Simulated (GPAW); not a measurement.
# P K-edge XANES of BaNi2P4 (I4/mmm)

What does one-electron theory with a core hole give for the P K edge of BaNi2P4 (I4/mmm)?

Calculated with GPAW 26.7.0; X-ray absorption from dipole matrix elements to empty bands, plane-wave PAW LDA.

## Step 1: Starting point

Symmetry: I4/mmm, No. 139, tetragonal system. Conventional cell: a = 6.531 Å, b = 6.531 Å, c = 5.765 Å, α = 90.00°, β = 90.00°, γ = 90.00°. Ba has 16 P at 3.29 to 3.67 Å and 8 Ni at 3.57 Å nearest. Nearest to Ni lie 4 P at 2.21 Å and 2 Ni at 2.88 Å and 4 Ba at 3.57 Å. P has 2 Ni at 2.21 Å and 4 P at 2.24 to 3.36 Å and 4 Ba at 3.29 to 3.67 Å nearest. Farther neighbours are not listed.

## Step 2: Ground state of the crystal

The ground state comes first: it tells whether the system has a gap, which decides how the excited electron is treated.

scf.py

```python
import numpy as np
from ase import Atoms
from ase.parallel import parprint, paropen
from gpaw import GPAW, PW, FermiDirac, Mixer, MixerDif, setup_paths
from gpaw.test import gen
setup_paths.insert(0, '.')
gen('P', name='nch1s', xcname='LDA', corehole=(1, 0, 0), write_xml=True)
from gpaw.mpi import world
world.barrier()

atoms = Atoms('BaNi2P4',
    cell=[[-3.2656907, 3.2656907, 2.88242668],
     [3.2656907, -3.2656907, 2.88242668],
     [3.2656907, 3.2656907, -2.88242668]],
    scaled_positions=[[0, 0, 0],
     [0.75, 0.25, 0.5],
     [0.25, 0.75, 0.5],
     [0.25714661, 0.5, 0.75714661],
     [0.5, 0.25714661, 0.75714661],
     [0.5, 0.74285339, 0.24285339],
     [0.74285339, 0.5, 0.24285339]],
    magmoms=[0.0, 2.0, 2.0, 0.0, 0.0, 0.0, 0.0],
    pbc=True)
atoms.calc = calc = GPAW(legacy_gpaw=True, mode=PW(430, force_complex_dtype=True), xc='LDA', setups={3: 'nch1s'},
    kpts={'size': (4, 4, 4), 'gamma': True}, occupations=FermiDirac(0.05),
    charge=0, mixer=MixerDif(0.05, 8, 50), maxiter=150,
    convergence={'density': 0.0001, 'eigenstates': 1e-6}, txt='scf.txt')
energy = atoms.get_potential_energy() + calc.get_reference_energy()
ef = calc.get_fermi_level()
out = dict(energy=energy, fermi=ef, forces=atoms.get_forces().tolist(), magmoms=atoms.get_magnetic_moments().tolist())
parprint(f'all-electron energy {energy:.4f} eV, Fermi level {ef:.4f} eV')
ev = np.array([[calc.get_eigenvalues(k, s) for k in range(len(calc.get_ibz_k_points()))] for s in range(calc.get_number_of_spins())])
out['homo'], out['lumo'], out['counts'] = ev[ev < ef].max(), ev[ev > ef].min(), sorted(set((ev < ef).sum((0, 2)).tolist()))
out['filled'] = (ev[:, 0] < ef).sum(1).tolist()
import json
with paropen('out.json', 'w') as f:
    json.dump(out, f)
```

Run with:

```console
$ OMP_NUM_THREADS=1 mpirun -n 4 gpaw python scf.py
```

Numbers of over 12 decimals in the logs are rounded to 6 here.

The log of the run:

```text
Input parameters:
  convergence: {density: 0.0001,
                eigenstates: 1e-06}
  kpts: {gamma: True,
         size: (4, 4, 4)}
  maxiter: 150
  mixer: {backend: pulay,
          beta: 0.05,
          method: difference,
          nmaxold: 8,
          weight: 50}
  mode: {ecut: 430.0,
         force_complex_dtype: True,
         name: pw}
  occupations: {fixmagmom: False,
                name: fermi-dirac,
                width: 0.05}
  setups: {3: nch1s}

Initialize ...

[... PAW data sets ...]

Reference energy: -340799.388525  # eV

Spin-polarized calculation.
Initial magnetic moment: 4.000000

[... convergence settings ...]
Symmetries present (total): 4
  [... symmetry matrices ...]

64 k-points: 4 x 4 x 4 Monkhorst-Pack grid + [1/8,1/8,1/8]
18 k-points in the irreducible part of the Brillouin zone
       k-points in crystal coordinates                weights
   0:     0.00000000    0.00000000    0.00000000          1/64
   1:     0.25000000   -0.25000000   -0.25000000          2/64
   2:     0.25000000   -0.25000000    0.00000000          4/64
   3:     0.25000000   -0.25000000    0.25000000          2/64
   4:     0.25000000    0.00000000   -0.25000000          4/64
   5:     0.25000000    0.00000000    0.00000000          4/64
   6:     0.25000000    0.25000000   -0.25000000          2/64
   7:     0.25000000    0.25000000    0.25000000          2/64
   8:     0.50000000    0.00000000    0.00000000          2/64
   9:     0.50000000    0.00000000    0.25000000          8/64
          ...
  17:     0.50000000    0.50000000    0.50000000          1/64

Wave functions: Plane wave expansion
  Cutoff energy: 430.000 eV
  Number of coefficients (min, max): 2476, 2497
  Pulay-stress correction: 0.000000 eV/Ang^3 (de/decut=0.000000)
  Using FFTW library
  Wavefunction extrapolation:
    Improved wavefunction reuse through dual PAW basis

Occupation numbers: Fermi-Dirac:
  width: 0.0500  # eV

Eigensolver
   Davidson(niter=2)

Densities:
  Coarse grid: 27*27*27 grid
  Fine grid: 54*54*54 grid
  Total Charge: 0.000000

Density mixing:
  Method: difference
  Backend: pulay
  Linear mixing parameter: 0.05
  old densities: 8
  Width of damping distribution: 1.1
  Damping of long wavelength oscillations: 50

[... Hamiltonian set-up ...]
Number of atoms: 7
Number of atomic orbitals: 45
Number of bands in calculation: 44
Number of valence electrons: 62
Bands to converge: occupied

... initialized

Initializing position-dependent things.

Density initialized from atomic densities
Creating initial wave functions:
  44 bands from LCAO basis set

        P
         NiP

             P Ni
                P
       Ba

Atomic positions and initial magnetic moments

Positions:
   0 Ba     0.000000    0.000000    0.000000    ( 0.0000,  0.0000,  0.0000)
   1 Ni     0.000000    3.265691    1.441213    ( 0.0000,  0.0000,  2.0000)
   2 Ni     3.265691    0.000000    1.441213    ( 0.0000,  0.0000,  2.0000)
   3 P      3.265691    1.679523   -0.000000    ( 0.0000,  0.0000,  0.0000)
   4 P      1.679523    3.265691   -0.000000    ( 0.0000,  0.0000,  0.0000)
   5 P      1.586168    0.000000    2.882427    ( 0.0000,  0.0000,  0.0000)
   6 P     -0.000000    1.586168    2.882427    ( 0.0000,  0.0000,  0.0000)

Unit cell:
           periodic     x           y           z      points  spacing
  1. axis:    yes   -3.265691    3.265691    2.882427    27     0.1601
  2. axis:    yes    3.265691   -3.265691    2.882427    27     0.1601
  3. axis:    yes    3.265691    3.265691   -2.882427    27     0.1711

  Lengths:   5.444066   5.444066   5.444066
  Angles:  106.279908 106.279908 116.061762

Effective grid spacing dv^(1/3) = 0.1842

iter:   1   -48.743517                   +4.0085
iter:   2   -49.036773   -0.43  -1.24    +1.5755
iter:   3   -48.680643   -0.88  -1.29    +0.3722
iter:   4   -48.748488   -1.65  -1.41    +0.2090
iter:   5   -48.379885   -1.96  -1.46    +0.1255
iter:   6   -48.348919   -2.79  -1.91    +0.0495
iter:   7   -48.469301   -2.17  -1.97    +0.0144
iter:   8   -48.368789   -1.73  -1.92    +0.0001
iter:   9   -48.373832   -3.08  -2.25    +0.0013
iter:  10   -48.413720   -3.14  -2.23    +0.0008
iter:  11   -48.346287   -2.56  -2.16    +0.0005
iter:  12   -48.347271   -4.42  -2.65    +0.0003
iter:  13   -48.348863c  -4.95  -2.57    +0.0002
iter:  14   -48.346554c  -3.09  -2.52    +0.0000
iter:  15   -48.344621c  -4.72  -2.84    +0.0001
iter:  16   -48.343978c  -4.22  -2.95    +0.0001
iter:  17   -48.343536c  -4.82  -3.27    +0.0001
iter:  18   -48.343544c  -6.34c -3.96    +0.0000
iter:  19   -48.343537c  -6.06c -3.95    +0.0000
iter:  20   -48.343522c  -6.53c -3.93    +0.0000
iter:  21   -48.343522c  -8.18c -4.50c   +0.0000

Converged after 21 iterations.

Dipole moment: (-0.000000, -0.000000, 0.000000) |e|*Ang

Total magnetic moment: (0.000000, 0.000000, 0.000005)
Local magnetic moments:
   0 Ba ( 0.000000,  0.000000,  0.000000)
   1 Ni ( 0.000000,  0.000000,  0.000003)
   2 Ni ( 0.000000,  0.000000,  0.000003)
   3 P  ( 0.000000,  0.000000,  0.000000)
   4 P  ( 0.000000,  0.000000,  0.000000)
   5 P  ( 0.000000,  0.000000,  0.000000)
   6 P  ( 0.000000,  0.000000,  0.000000)

Energy contributions relative to reference atoms: (reference = -340799.388525)

Kinetic:        +35.458891
Potential:      -25.816248
External:        +0.000000
XC:             -57.935304
Entropy (-ST):   -0.023234
Local:           -0.039244
SIC:             +0.000000
--------------------------
Free energy:    -48.355139
Extrapolated:   -48.343522

Spin contamination: 0.000001 electrons
Showing only first 2 kpts
                      Up                     Down
 Kpt  Band  Eigenvalues  Occupancy  Eigenvalues  Occupancy
  0    29      6.78145    1.00000      6.78146    1.00000
  0    30      7.39876    1.00000      7.39876    1.00000
  0    31      7.53838    1.00000      7.53838    1.00000
  0    32      9.86307    0.00000      9.86307    0.00000

  1    29      7.41327    1.00000      7.41327    1.00000
  1    30      7.89349    0.99948      7.89349    0.99948
  1    31      9.08585    0.00000      9.08585    0.00000
  1    32      9.31078    0.00000      9.31078    0.00000

Fermi level: 8.27178

No gap
No difference between direct/indirect transitions

Forces in eV/Ang:
  0 Ba    0.00000   -0.00000    0.00000
  1 Ni    0.00000    0.00000   -0.00021
  2 Ni    0.00000    0.00000    0.00021
  3 P     0.00000   -0.35694    0.00000
  4 P    -0.35703   -0.00000    0.00000
  5 P     0.35703   -0.00000    0.00000
  6 P     0.00000    0.35694    0.00000
Scalar-relativistic atomic LDA calculation for P (Phosphorus, Z=15)
Core hole in 1s state (1s occupation: 2.0)
450 radial gridpoints.
|------------------------------------------------|
|------------------------------------------------|
[... the atom generator's iteration count ...]

Energy contributions:
-------------------------
Kinetic:     +341.479749
XC:           -21.839194
Potential:   -660.402537
-------------------------
Total:       -340.761981

state      eigenvalue         ekin         rmax
-----------------------------------------------
1s^2.0 :   -76.281580   106.327718        0.068
2s^2.0 :    -6.362337    15.621703        0.420
2p^6.0 :    -4.575935    14.804944        0.354
3s^2.0 :    -0.515028     2.181743        1.565
3p^3.0 :    -0.205646     1.462587        1.827
-----------------------------------------------
(units: Bohr and Hartree)

Generating PAW setup
Kinetic energy of the core from tauc = 333.550059
Cutoffs:
rc(s)=1.800
rc(p)=1.800
rc(d)=1.800
rc(vbar)=1.620
rc(comp)=1.800
rc(nct)=1.800

Kinetic energy of the core states: 332.728503
Charge: 0.0
Core electrons: 10.0
Valence electrons: 5.0
Pseudo-core charge: 0.181656
Shape function alpha=3.086
Pseudo-electron charge 5.454854
state    eigenvalue         norm
--------------------------------
3s(2) :    -0.515028     1.126397
*s    :     0.484972
3p(3) :    -0.205646     1.006802
*p    :     0.794354
*d    :     0.000000
--------------------------------

Diagonalizing with gridspacing h=0.050

state   all-electron     PAW
-------------------------------
3s:      -0.515028    -0.515337
3p:      -0.205646    -0.205904
*d:                    0.038554
*f:                    0.072541
-------------------------------
all-electron energy -340847.7320 eV, Fermi level 8.2718 eV
```

The job ended after 34 s (4 MPI ranks of Intel Xeon Platinum 8375C at 2.90GHz (Ice Lake), shared host; peak memory 0.31 GiB).

The mesh shows no gap, so the system is treated as a metal and the core electron is put at the Fermi level (neutral cell).

## Step 3: Cell without a hole, the energy reference

The photon energy needs a difference of total energies, so the cell and mesh of the coming hole run are first run without a hole.

scf.py: that of step 2 with these lines changed.

```diff
@@ -24,3 +24,3 @@
 atoms.calc = calc = GPAW(legacy_gpaw=True, mode=PW(430, force_complex_dtype=True), xc='LDA', setups={3: 'nch1s'},
-    kpts={'size': (4, 4, 4), 'gamma': True}, occupations=FermiDirac(0.05),
+    kpts={'size': (4, 4, 4), 'gamma': True}, occupations=FermiDirac(0.1),
     charge=0, mixer=MixerDif(0.05, 8, 50), maxiter=150,
```

The log of the run:

```text
Input parameters:
  convergence: {density: 0.0001,
                eigenstates: 1e-06}
  kpts: {gamma: True,
         size: (4, 4, 4)}
  maxiter: 150
  mixer: {backend: pulay,
          beta: 0.05,
          method: difference,
          nmaxold: 8,
          weight: 50}
  mode: {ecut: 430.0,
         force_complex_dtype: True,
         name: pw}
  occupations: {fixmagmom: False,
                name: fermi-dirac,
[...]
3s(2) :    -0.515028     1.126397
*s    :     0.484972
3p(3) :    -0.205646     1.006802
*p    :     0.794354
*d    :     0.000000
--------------------------------

Diagonalizing with gridspacing h=0.050

state   all-electron     PAW
-------------------------------
3s:      -0.515028    -0.515337
3p:      -0.205646    -0.205904
*d:                    0.038554
*f:                    0.072541
-------------------------------
all-electron energy -340847.7351 eV, Fermi level 8.2934 eV
[key lines of the parts left out:]
Converged after 19 iterations.
Dipole moment: (-0.000000, -0.000000, 0.000000) |e|*Ang
Free energy:    -48.386334
Fermi level: 8.29339
```

Elapsed: 33 s, on 4 MPI ranks; peak memory 0.31 GiB.

Reference energy: -340847.735 eV with the cores included.

(Continued in part 2 of 3.)

[Banner, clock and machine lines of the logs are left out without a mark of their own.]

[Logs are printed without paths, hosts, clocks, repeated set-up lines and the standing remarks that a program may print on its own settings, such as how far it seeks lower states.]

[Hosts, paths, dates, database ids (printed as entryN), source tags and the programs' standing remarks are cut or masked in the printed files.]

[Lists of maxima count a maximum above −3 eV only where it reaches 4 % of the highest in the window and stands out from its surroundings by 2 % of it (1.5 % where it reaches 55 %); shoulders and weaker maxima are passed over, and of the rest the first, up to two pre-edge ones and the few strongest are named.]
